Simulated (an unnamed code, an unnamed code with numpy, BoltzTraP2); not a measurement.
# NaBeF3 (invented, perovskite type): Seebeck coefficient, 600 K against p-type doping, fitted and tested on a withheld row

System: NaBeF3 (invented, perovskite type), 1 Na, 1 Be and 3 F in the cell, space group Pm-3m. Cell as run: a = 3.569, b = 3.569, c = 3.569 Å, angles 90.0, 90.0, 90.0°, 5 atoms. From the study “Carriers in NaBeF3 (invented, perovskite type)”.

Method: DFT PBE, scalar-relativistic, plane waves, PAW (unnamed code). Settings shared by all rows: cutoff 420 eV. Semilocal functionals usually give gaps that are too small, and light masses that are too light along with them. The structure was built on a prototype and is not known to exist; its stability against other structures was not tested. Without spin–orbit coupling the valence top is threefold; the coupling would split off one band and change the heavy-hole masses.

Boltzmann transport in rigid bands with a constant relaxation time, without phonon drag. Mean of the diagonal.

The table, with one value held back:

```
p-type doping (cm⁻³)  Seebeck coefficient, 600 K (μV/K)
            1.000e17                             1058.5
            1.000e18                              860.1
            3.000e18                              765.4
            1.000e19                              661.6
            3.000e19                                  ?
            1.000e20                              463.3
            3.000e20                              368.6
            1.000e21                              265.2
```

Q: What Seebeck coefficient, 600 K should the row at p-type doping = 3.000e19 cm⁻³ hold? Fit a suitable law to the other rows.

**Law.** For a non-degenerate semiconductor the Seebeck coefficient moves by (k/e) ln 10 = 198 μV/K for each decade of carriers, a straight line in log10 n. Only rows with |S| over 200 μV/K (a picked bound, near the onset of degeneracy) and past any maximum of |S| are used. In symbols, S = c0 + c1 log10 n, with Seebeck coefficient, 600 K in μV/K.

**Fit.** Least squares on 7 rows: the means are 19.1363 for log10 n and 634.671 for the value; the sums about the means are Sxx = 12.325 and Sxy = -2444.76. So c1 = Sxy/Sxx = -198.357 and c0 = 634.671 − c1 × 19.1363 = 4430.49.

```
p-type doping (cm⁻³)  log10 n  computed      fit  computed − fit
            1.000e17       17    1058.5  1058.42            0.08
            1.000e18       18     860.1   860.06            0.04
            3.000e18   18.477     765.4   765.45           -0.05
            1.000e19       19     661.6   661.71           -0.11
            1.000e20       20     463.3   463.35           -0.05
            3.000e20   20.477     368.6   368.73           -0.13
            1.000e21       21     265.2   264.99            0.21
```

The slope is -198 μV/K a decade, 100 % of the non-degenerate 198.

**Prediction.** At p-type doping = 3.000e19 cm⁻³, log10 n = 19.477, so the law predicts 567.09 μV/K. The computed value is 567.0 μV/K, 0.09 below the prediction (under 0.1 % of it). The row lies between fitted rows, so this is an interpolation. The miss is about equal to the rms residual of the fit, 0.11.

Wall times in the study that this comes from, which may hold more runs than are used here (unnamed code, PBE, NaBeF3, 5 atoms, k-mesh 6×6×6, cutoff 420 eV), all on 4 threads of AMD EPYC 9R45 (Zen 5), shared host:

| run | dense mesh | runs | wall time |
| --- | --- | --- | --- |
| SCF | – | 1 | 0.19 s |
| cell relaxation | – | 2 | 0.41 to 1.1 s each |
| SCF, dense-mesh levels and bands, from a saved state | 14×14×14 | 1 | 0.62 s |
| SCF and states at listed k-points, from a saved state | – | 1 | 0.52 s |

[Launcher and loader lines and one remark on files are left out of these logs.]

[Logs are printed without paths, hosts, clocks, repeated set-up lines and the standing remarks that a program may print on its own settings, such as how far it seeks lower states.]

[Hosts, paths, dates, database ids (printed as entryN), source tags and the programs' standing remarks are cut or masked in the printed files.]
